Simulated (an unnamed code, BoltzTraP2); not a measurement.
# Carriers in NaCuH2 (invented, alpha-NaFeO2 type), part 2 of 4

Wanted: the gap, valleys, effective masses and constant-relaxation-time transport of NaCuH2 (invented, alpha-NaFeO2 type).

unnamed code; DFT PBE, scalar-relativistic, plane waves, PAW.

So far, gap on the ground-state mesh (eV): step 2 (a first look on a coarse mesh) 1.33; step 3 (relaxing cell and atoms, k-mesh 9×9×9) 1.33. The relaxed cell has a = 2.999, c = 15.190 Å (conventional setting).

## 4. Relaxation

Gaps and masses hang on the geometry, which is therefore relaxed at this level first.

input.yaml

```yaml
crystal:
  lattice:
    - [1.499653459, 0.8658253282, 5.0632283031]
    - [-1.499653459, 0.8658253282, 5.0632283031]
    - [0.0, -1.7316506565, 5.0632283031]
  atoms:
    - { symbol: Na, position: [1.0, 0.0, 0.0] }
    - { symbol: Cu, position: [0.5, 0.5, 0.5] }
    - { symbol: H, position: [0.2279328708, 0.2279328708, 0.2279328708] }
    - { symbol: H, position: [0.7720671292, 0.7720671292, 0.7720671292] }
kpoints:
  mp_grid: { grid: [12, 12, 12] }
hamiltonian:
  xc: pbe
scf:
  occupations: { method: gaussian, width: 0.02 }
output:
  forces: true
  stress: true
  eigenvalues: true
  write_density: true
  write_potential: true
  elf: true
  volumetric_format: npy
relax:
  adjacent_minimum: "off"
  f_tol: 0.005
  max_steps: 80
  cell: { stress_tol: 0.05 }
```

Run with:

```sh
dft run input.yaml --threads 2 --pin off --max-ram 5120MiB --backend cpu --events-out ev --progress --plain --runs-dir out
```

Numbers of over 12 decimals in the logs are rounded to 6 here.

The program printed:

```text
[...]
Crystal: 4 atoms, lattice volume = 39.446 Å³
Basis set: ecut = 420 eV, 761 PW (Γ), FFT grids on a1−a2, a2, −a2+a3, exchange–correlation on 48×72×48 points (8 copies of the dense FFT grid, shifted against one another)
Bands: 19, of which v1, the nominal top of the filled ones, is band 15 counted from 1 (14 counted from 0)
Symmetry: 12 space group operations
[...]
k-points: 189 of 1728
[...]
SCF iter   1: F=—  HF=-8142.743182 eV  |F-HF|=—  |Δ(HF+E_count)|=         —  Δρ=4.84e-3  dr2=3.56e-3  ethr=1.77e-3  ⟨swp⟩=5.0  Hψ=15733  notcnv=0
[...]
SCF iter   6: F=-8142.741495 eV  HF=-8142.741495 eV  |F-HF|=4.09e-10  |Δ(HF+E_count)|=   2.32e-9  Δρ=2.06e-6  dr2=1.09e-9  ethr=9.00e-11  ⟨swp⟩=5.0  Hψ=20395  notcnv=0
SCF 1 converged in 6 iterations: F = -8142.741495 eV  dr2 = 1.09e-9
[...]
relax step   1: F+E_penalty+E_count = -8142.74149485 eV  Δ(F+E_penalty+E_count) = +0.000e0 eV  max|allowed force component| = 1.044e-3 eV/Å  Δτ_max = 0.0000 Å  P = -0.105 GPa  Ω = 39.446 Å³  (6 SCF iters, dr2 threshold 1.00e-7 eV, accepted)
Crystal: 4 atoms, lattice volume = 39.361 Å³
[...]
SCF iter   6: F=-8142.741609 eV  HF=-8142.741609 eV  |F-HF|=9.37e-11  |Δ(HF+E_count)|=   1.41e-9  Δρ=5.85e-7  dr2=5.92e-11  ethr=7.61e-12  ⟨swp⟩=5.4  Hψ=18457  notcnv=0
SCF 2 converged in 6 iterations: F = -8142.741609 eV  dr2 = 5.92e-11
relax step   2: F+E_penalty+E_count = -8142.74160949 eV  Δ(F+E_penalty+E_count) = -1.146e-4 eV  max|allowed force component| = 3.733e-3 eV/Å  Δτ_max = 0.0021 Å  P = +0.002 GPa  Ω = 39.361 Å³  energy of the carried Pulay correction = +8.004e-5 eV  (6 SCF iters, dr2 threshold 5.12e-8 eV, accepted)
[...]
SCF iter   8: F=-8142.741523 eV  HF=-8142.741523 eV  |F-HF|=3.64e-12  |Δ(HF+E_count)|=  1.82e-12  Δρ=3.22e-10  dr2=1.24e-17  ethr=1.00e-12  ⟨swp⟩=2.0  Hψ=9812  notcnv=0
SCF 3 converged in 8 iterations: F = -8142.741523 eV  dr2 = 1.24e-17
relax step   3: F+E_penalty+E_count = -8142.74152254 eV  Δ(F+E_penalty+E_count) = +8.695e-5 eV  max|allowed force component| = 3.715e-3 eV/Å  Δτ_max = 0.0000 Å  P = +0.002 GPa  Ω = 39.361 Å³  stress off target by 2.13e-2 GPa  SCF on the basis re-selected at this cell (its energy is not comparable with the rows above)  (8 SCF iters)
[...]
SCF converged after 8 iterations
Free energy (F): -8142.741523 eV
[...]
Internal energy: -8142.741523 eV  (E = F + TS)
E sigma→0 (E₀):  -8142.741523 eV
Fermi energy:    8.478364 eV
[...]
--- Forces (eV/Å), atoms counted from 1 ---
  atom   1  Na    -0.00000000    -0.00000000     0.00000000
  atom   2  Cu     0.00000000     0.00000000     0.00000000
  atom   3  H      0.00000000     0.00000000    -0.00371524
  atom   4  H      0.00000000    -0.00000000     0.00371524
  max |Σ_I F_I| component: 1.73e-18 eV/Å
--- Stress (GPa, compression-positive) ---
       -0.007901      -0.000000       0.000000
       -0.000000      -0.007901      -0.000000
        0.000000      -0.000000       0.021253
  P = ⅓ Tr σ = 0.0018 GPa (0.018 kbar)
--- Band table (eV; the first three rows and the last of 189) ---
  k-point 0: bands = [... 11 lower, 5.3291, 5.3291, 5.6573, 5.6573, 9.1025, 17.2682, 18.9142, 22.6265]
  k-point 1: bands = [... 11 lower, 5.3321, 5.3705, 5.6486, 5.7500, 9.2356, 16.7249, 18.1291, 21.3416]
  k-point 2: bands = [... 11 lower, 5.2827, 5.4832, 5.6285, 6.0669, 9.6491, 15.0966, 16.5631, 19.9301]
  k-point 188: bands = [... 11 lower, 5.3303, 5.3303, 5.6606, 5.6606, 11.8333, 15.2119, 18.5398, 19.3589]
--- Relaxed structure (2 steps of the walk, 2 accepted, 1 SCFs on fresh bases) ---
[...]
cell:  # Å, volume = 39.3613 Å³
    - [1.498030, 0.864888, 5.063355]
    - [-1.498030, 0.864888, 5.063355]
    - [0, -1.729776, 5.063355]
  atoms:
    - { symbol: Na, position: [1.0, 5.551115123125783e-17, 0.0] }
    - { symbol: Cu, position: [0.500000, 0.500000, 0.5] }
    - { symbol: H, position: [0.228074, 0.228074, 0.228074] }
    - { symbol: H, position: [0.771926, 0.771926, 0.771926] }
```

Wall time 11 s (2 threads of Arm Neoverse V2, shared host); peak memory 0.43 GiB; 21 s of CPU time.

Relaxation path:

```csv
step,energy less that of the first step (eV),largest force component (eV/Å),pressure (GPa),volume (Å³)
1,0.0000,0.0010,-0.10,39.45
2,-0.0001,0.0037,0.00,39.36
3*,0.0000,0.0037,0.00,39.36
```

Relaxation steps marked * repeat the geometry before them on a plane-wave basis chosen anew for their cell, so energy and pressure can jump there.

The run keeps the 12 symmetry operations that it works with, so distortions that break them were not tested.

```csv
"conventional cell, symmetrised",before,after,change
a (Å),2.999,2.996,-0.1 %
b (Å),2.999,2.996,-0.1 %
c (Å),15.190,15.190,+0.0 %
volume (Å³/atom),9.86,9.84,-0.2 %
```

The relaxed structure:

```xyz
4
Lattice="1.4980 0.8649 5.0634 -1.4980 0.8649 5.0634 0.0000 -1.7298 5.0634" Properties=species:S:1:pos:R:3 pbc="T T T"
Na    1.4980    0.8649    5.0634
Cu    0.0000    0.0000    7.5950
H     0.0000    0.0000    3.4645
H     0.0000    0.0000   11.7256
```

Numbers from this step:

```
free energy                         : -8142.7415 eV
pressure                            : 0.001817 GPa
volume per atom                     : 9.840 Å³
VBM k                               : 0, 0.25, -0.25
CBM k                               : 0, 0, 0
gap on the ground-state mesh        : 1.249 eV
direct gap on the ground-state mesh : 1.624 eV
```

ELF in the ac plane of the conventional cell at fractional y = 0.000, with atoms of Na and Cu and H within 0.2 Å of it. It is the smooth field of the valence electrons, not physical close to the nuclei.

Ten even steps from '0' (0.03) to '9' (0.99), each cell a mean:
```
44420001001344
00001234321000
00112222221100
11111111111111
77531111111357
99974211124799
88742100012578
22100001000012
00000000000000
22111222222112
11111244421111
65311111111235
44211122211124
11112345432111
11111111111111
00000001000000
43200000000123
99863100014689
99863211124799
65421111111245
11111111111111
00012333332100
21100133310011
34531000001454
```
Columns run along a (3.0 Å), rows up along c (15.2 Å), edges of the conventional cell, whose origin can differ from the input's. Atoms in or near the plane, at fractional coordinates: Na at (0.00, 0.00), Cu at (0.00, 0.50), H at (0.00, 0.23), H at (0.00, 0.77).

Electrostatic potential energy in the ac plane of the conventional cell at fractional y = 0.000, with atoms of Na and Cu and H within 0.2 Å of it. With pseudopotentials it is smooth inside the atoms' cores, unlike the true potential.

Values in eV, 24 rows by 14 columns, each cell a mean:
```
-32 -29 -17  -3   4   6   8   8   7   6   3  -6 -20 -30
  5   5   6   8   8   9   9   9   9   9   8   7   6   5
 10  10  10   9   9   8   7   7   8   8   9  10  10  10
 10  10   9   8   6   3   0  -2   0   4   7   9  10  10
 -1   3   7   8   7   5   2   1   3   5   7   8   6   2
-31 -18   1   8   9   9   9   8   9   9   9   7  -1 -22
  7   8   8   9   8   8   7   7   8   8   8   9   8   8
  8   8   8   7   6   4   3   3   3   5   6   7   8   8
  8   8   8   7   6   5   4   4   4   5   6   7   8   8
  9   9   9   9   9   9   9   8   9   9   9   9   9   9
 -9  -7  -2   4   8   9  10  10   9   9   7   3  -3  -7
-42 -41 -36 -19  -1   6   9   9   8   6  -5 -24 -38 -41
-38 -36 -29 -13   1   7   9  10   9   7  -1 -17 -31 -37
  1   2   5   7   9   9   9  10   9   9   8   7   4   2
  9   9   9   9   8   8   8   8   8   8   8   9   9   9
  8   8   7   7   6   4   3   3   3   5   6   7   8   8
  9   8   8   7   6   5   4   4   4   5   6   7   8   8
  1   4   8   9   9   9   8   8   8   9   9   9   7   3
-32 -19   1   8   9   8   8   7   8   8   9   7  -2 -23
  7   8   8   8   6   3   0  -2   0   4   7   8   8   8
 10  10  10   9   7   4   2   1   2   5   7   9  10  10
  9   9   9   9   9   9   8   8   9   9   9   9   9   9
 -1   1   3   6   8   8   9   9   9   8   7   5   3   0
-40 -37 -26  -6   3   6   7   7   7   5   2 -11 -29 -38
```
Columns run along a (3.0 Å; values clipped at the 3rd and 97th percentile), rows up along c (15.2 Å), edges of the conventional cell, whose origin can differ from the input's. Atoms in or near the plane, at fractional coordinates: Na at (0.00, 0.00), Cu at (0.00, 0.50), H at (0.00, 0.23), H at (0.00, 0.77).

Valence density in the ac plane of the conventional cell at fractional y = 0.000, with atoms of Na and Cu and H within 0.2 Å of it. It is the smooth field of the valence electrons, not physical close to the nuclei.

Ten steps, logarithmic in the rise over the least value, from '_' (0 e/Å³) to '@' (38 e/Å³), each cell a mean:
```
****==..______________::++**
____________________________
____________________________
__________..........________
......____..........__......
--::....______________....::
____________________________
____________________________
____________________________
____________________________
--::::..______________..::::
@@@@**--..__________::==##@@
%%##++--..__________..--**%%
......__________________....
____________________________
____________________________
____________________________
....____________________....
--::....______________....::
....____............______..
__________..........________
____________________________
::..____________________....
####++::______________--++##
```
Columns run along a (3.0 Å), rows up along c (15.2 Å), edges of the conventional cell, whose origin can differ from the input's. Atoms in or near the plane, at fractional coordinates: Na at (0.00, 0.00), Cu at (0.00, 0.50), H at (0.00, 0.23), H at (0.00, 0.77).

## 5. Tight relaxation

The runs that follow take small differences, which need a base closer to rest than an ordinary relaxation gives.

input.yaml

```yaml
crystal:
  lattice:
    - [1.4980296736, 0.8648878353, 5.0633548317]
    - [-1.4980296736, 0.8648878353, 5.0633548317]
    - [0.0, -1.7297756706, 5.0633548317]
  atoms:
    - { symbol: Na, position: [1.0, 0.0, 0.0] }
    - { symbol: Cu, position: [0.5, 0.5, 0.5] }
    - { symbol: H, position: [0.2280738429, 0.2280738429, 0.2280738429] }
    - { symbol: H, position: [0.7719261571, 0.7719261571, 0.7719261571] }
kpoints:
  mp_grid: { grid: [12, 12, 12] }
hamiltonian:
  xc: pbe
scf:
  occupations: { method: fixed }
output:
  forces: true
  stress: true
  eigenvalues: true
relax:
  adjacent_minimum: "off"
  f_tol: 0.001
  max_steps: 60
  cell: { stress_tol: 0.01 }
```

The program printed:

```text
[...]
Crystal: 4 atoms, lattice volume = 39.361 Å³
Basis set: ecut = 420 eV, 761 PW (Γ), FFT grids on a1−a3, a2−a3, a3, exchange–correlation on 48×48×72 points (8 copies of the dense FFT grid, shifted against one another)
Bands: 19, of which v1, the nominal top of the filled ones, is band 15 counted from 1 (14 counted from 0)
Symmetry: 12 space group operations
[...]
--- Relaxed structure (3 steps of the walk, 3 accepted, 1 SCFs on fresh bases) ---
[...]
cell:  # Å, volume = 39.3697 Å³
    - [1.497978, 0.864858, 5.064781]
    - [-1.497978, 0.864858, 5.064781]
    - [0, -1.729716, 5.064781]
  atoms:
    - { symbol: Na, position: [1.0, 5.551115123125783e-17, 5.551115123125783e-17] }
    - { symbol: Cu, position: [0.5, 0.5, 0.5] }
    - { symbol: H, position: [0.228002, 0.228002, 0.228002] }
    - { symbol: H, position: [0.771998, 0.771998, 0.771998] }
[key lines of the parts left out:]
SCF converged after 5 iterations
Free energy (F): -8142.741527 eV
Fermi energy:    7.853504 eV
P = ⅓ Tr σ = -0.0035 GPa (-0.035 kbar)
```

Wall time 12 s (2 threads); peak memory 0.42 GiB.

Little changed from the start: no atom moved by 0.005 Å and no cell edge by 0.1 %.

Numbers from this step:

- pressure: -0.003549 GPa
- volume per atom: 9.842 Å³
- gap on the ground-state mesh: 1.243 eV

## 6. Band mesh and path

Transport needs the bands over the whole zone. They are solved at fixed density on 18×18×18 points, with empty bands.

input.yaml

```yaml
crystal:
  lattice:
    - [1.4979782077, 0.8648581214, 5.0647812235]
    - [-1.4979782077, 0.8648581214, 5.0647812235]
    - [0.0, -1.7297162429, 5.0647812235]
  atoms:
    - { symbol: Na, position: [1.0, 0.0, 0.0] }
    - { symbol: Cu, position: [0.5, 0.5, 0.5] }
    - { symbol: H, position: [0.2280021787, 0.2280021787, 0.2280021787] }
    - { symbol: H, position: [0.7719978213, 0.7719978213, 0.7719978213] }
kpoints:
  mp_grid: { grid: [12, 12, 12] }
  band_path:
    path:
      - [[0.0, 0.0, 0.0], [0.5, 0.5, 0.5], [0.81389419, 0.18610581, 0.5]]
      - [[0.5, -0.18610581, 0.18610581], [0.5, 0.0, 0.0], [0.0, 0.0, 0.0], [0.3430529, -0.3430529, 0.0]]
      - [[0.6569471, 0.0, 0.3430529], [0.5, 0.0, 0.5], [0.0, 0.0, 0.0]]
    npoints: 8
hamiltonian:
  xc: pbe
scf:
  occupations: { method: gaussian, width: 0.01 }
  n_extra_bands: 10
output:
  eigenvalues: true
  boltztrap: { nscf_kmesh: [18, 18, 18] }
checkpoint:
  read: start.run
  write: ck
  compress: false
  write_wavefunctions: false
  write_every: 100000
```

The program printed:

```text
Warning: checkpoint.read: basis.xc_grid differs: saved 2, current 1 (points along each axis for each point of the dense box; where the key is left out runs that use forces, runs that use the stress, dielectric runs by a finite field, finite-displacement phonons, runs of phonons.displacement_patterns under a GGA or a meta-GGA, phonons by method: dfpt, dielectric runs by the response, runs on support functions, runs on [...]
[...]
Crystal: 4 atoms, lattice volume = 39.370 Å³
Basis set: ecut = 420 eV, 761 PW (Γ), FFT grids on a1−a3, a2−a3, a3
Bands: 25, of which v1, the nominal top of the filled ones, is band 15 counted from 1 (14 counted from 0)
Symmetry: 12 space group operations
[...]
k-points: 189 of 1728
[...]
SCF iter   6: F=-8142.741527 eV  HF=-8142.741527 eV  |F-HF|=0.00e0  |Δ(HF+E_count)|=  1.82e-12  Δρ=1.88e-9  dr2=7.21e-16  ethr=1.00e-12  ⟨swp⟩=1.0  Hψ=10206  notcnv=0
SCF 1 converged in 6 iterations: F = -8142.741527 eV  dr2 = 7.21e-16
[...]
NSCF: frozen V_eff on 59 k-points
[...]
SCF converged after 6 iterations
Free energy (F): -8142.741527 eV
[...]
Internal energy: -8142.741527 eV  (E = F + TS)
E sigma→0 (E₀):  -8142.741527 eV
Fermi energy:    8.475156 eV
[...]
--- Band table (eV; the first three rows and the last of 189) ---
  k-point 0: bands = [... 11 lower, 5.3268, 5.3268, 5.6554, 5.6554, 9.0967, 17.2611, 18.9182, 22.6259, ... 6 higher]
  k-point 1: bands = [... 11 lower, 5.3299, 5.3683, 5.6468, 5.7482, 9.2297, 16.7196, 18.1320, 21.3411, ... 6 higher]
  k-point 2: bands = [... 11 lower, 5.2806, 5.4810, 5.6267, 6.0653, 9.6432, 15.0942, 16.5643, 19.9293, ... 6 higher]
  k-point 188: bands = [... 11 lower, 5.3281, 5.3281, 5.6588, 5.6588, 11.8223, 15.2105, 18.5368, 19.3562, ... 6 higher]
```

Run time: 10 s. Hardware: 2 threads; peak memory 0.49 GiB; 20 s of CPU time.

The electronic bands at the labelled points (eV, zero at the Fermi level of the run; v1 is the highest filled band, c1 the lowest empty one):

```csv
point,v4,v3,v2,v1,c1,c2,c3,c4
Γ,-3.15,-3.15,-2.82,-2.82,0.62,8.79,10.44,14.15
halfway,-3.15,-3.15,-2.82,-2.82,1.75,8.31,9.96,12.08
T,-3.15,-3.15,-2.82,-2.82,3.35,6.74,10.06,10.88
halfway,-3.25,-2.95,-2.73,-2.37,3.83,4.42,6.89,7.40
H2,-3.25,-3.09,-1.51,-1.12,0.60,2.35,4.66,4.69
jump to H0,-3.25,-3.09,-1.51,-1.12,0.60,2.35,4.66,4.69
halfway,-3.13,-3.10,-2.09,-1.11,1.86,2.39,4.54,5.12
L,-3.17,-2.97,-2.44,-1.16,1.69,2.37,5.60,5.72
halfway,-3.26,-2.91,-2.80,-1.93,1.89,4.49,6.44,10.23
Γ,-3.15,-3.15,-2.82,-2.82,0.62,8.79,10.44,14.15
halfway,-3.35,-2.98,-2.67,-1.45,2.13,4.40,4.75,8.15
S0,-3.27,-3.09,-1.42,-1.18,0.59,2.60,3.88,5.19
jump to S2,-3.27,-3.09,-1.42,-1.18,0.59,2.60,3.88,5.19
halfway,-3.11,-3.03,-2.22,-0.80,0.99,1.44,5.16,8.01
F,-3.13,-2.97,-2.44,-0.82,0.97,1.10,7.94,8.22
halfway,-3.30,-2.91,-2.80,-2.02,2.12,4.95,5.92,9.94
Γ,-3.15,-3.15,-2.82,-2.82,0.62,8.79,10.44,14.15
```

The electronic bands as a text plot (rows in eV, shown from -6.5 to 4.3 only; labels by their first letter):

```
    4.1 |        +      ++      +              +++++
    3.6 |     +++ +             +            ++           +
    3.2 |    +     ++         ++ +           ++ +
    2.7 |   +           ++       +           +++ +       +
    2.3 |            + +  ++++              +     +       +++
    1.8 |  +         ++   + ++  + +            +   +    +
    1.4 | +                   ++   +       +        ++   +   +
    0.9 |+            +  +          +   +++     +  ++++++     ++
    0.5 |              ++            +++         ++             +
    0.0 |
   -0.4 |                                      *
   -0.9 |             *       **             ** * *******
   -1.3 |            * *******  **          *    *       *
   -1.8 |          ** *  *        *             * **      *
   -2.2 |         *  *    ****     *       *   *    ****   ***
   -2.7 |************         *****************         *********
   -3.1 |********************************************************
   -3.6 |******** ****** ************** **************  ********
   -4.0 |                              *              **        *
   -4.5 |
   -4.9 |*                         *********                  ***
   -5.4 | *          **************         ******************
   -5.8 |  *      ***
   -6.3 |   ******
         Γ   T        H|H    L         Γ         S|S   F        Γ
```

On this path the gap is indirect, 1.21 eV, with the valence top between Γ and S0 and the conduction bottom at S0. The least direct gap is 1.58 eV.

## 7. Search between mesh points

An extremum need not lie on a mesh point. Small steps around each candidate give slope and curvature, and a Newton step moves towards the true extremum.

input.yaml, the sections that differ from step 6:

```yaml
kpoints:
  mp_grid: { grid: [12, 12, 12] }
output:
  eigenvalues: true
  eigenstates:
    kpoints:
      - [0.166666667, -0.388888889, -0.388888889]
      - [0.182936311, -0.405158533, -0.388888889]
      - [0.17605995, -0.379495606, -0.407675456]
      - [0.221675603, -0.333879953, -0.333879953]
      - [0.184813097, -0.39375121, -0.402172998]
      - [0.171528988, -0.407035319, -0.37560478]
      - [0.217068234, -0.361496073, -0.349991697]
      - [0.139273851, -0.439290456, -0.427786081]
      [... 49 more points cut here ...]
# crystal, hamiltonian, scf, checkpoint: as in step 6
```

The program printed:

```text
[...]
Crystal: 4 atoms, lattice volume = 39.370 Å³
Basis set: ecut = 420 eV, 761 PW (Γ), FFT grids on a1−a3, a2−a3, a3
Bands: 25, of which v1, the nominal top of the filled ones, is band 15 counted from 1 (14 counted from 0)
Symmetry: 12 space group operations
[...]
k-points: 189 of 1728
[...]
SCF iter   6: F=-8142.741527 eV  HF=-8142.741527 eV  |F-HF|=0.00e0  |Δ(HF+E_count)|=  1.82e-12  Δρ=1.88e-9  dr2=7.21e-16  ethr=1.00e-12  ⟨swp⟩=1.0  Hψ=10206  notcnv=0
SCF 1 converged in 6 iterations: F = -8142.741527 eV  dr2 = 7.21e-16
[...]
SCF converged after 6 iterations
Free energy (F): -8142.741527 eV
[...]
Internal energy: -8142.741527 eV  (E = F + TS)
E sigma→0 (E₀):  -8142.741527 eV
Fermi energy:    8.475156 eV
[...]
--- Band table (eV; the first three rows and the last of 189) ---
  k-point 0: bands = [... 11 lower, 5.3268, 5.3268, 5.6554, 5.6554, 9.0967, 17.2611, 18.9182, 22.6259, ... 6 higher]
  k-point 1: bands = [... 11 lower, 5.3299, 5.3683, 5.6468, 5.7482, 9.2297, 16.7196, 18.1320, 21.3411, ... 6 higher]
  k-point 2: bands = [... 11 lower, 5.2806, 5.4810, 5.6267, 6.0653, 9.6432, 15.0942, 16.5643, 19.9293, ... 6 higher]
  k-point 188: bands = [... 11 lower, 5.3281, 5.3281, 5.6588, 5.6588, 11.8223, 15.2105, 18.5368, 19.3562, ... 6 higher]
```

It took 4.2 s on 2 threads; peak memory 0.41 GiB; 8.2 s of CPU time.

(Part 2 of 4 ends here.)

[Launcher and loader lines and one remark on files are left out of these logs.]

[Logs are printed without paths, hosts, clocks, repeated set-up lines and the standing remarks that a program may print on its own settings, such as how far it seeks lower states.]

[Hosts, paths, dates, database ids (printed as entryN), source tags and the programs' standing remarks are cut or masked in the printed files.]
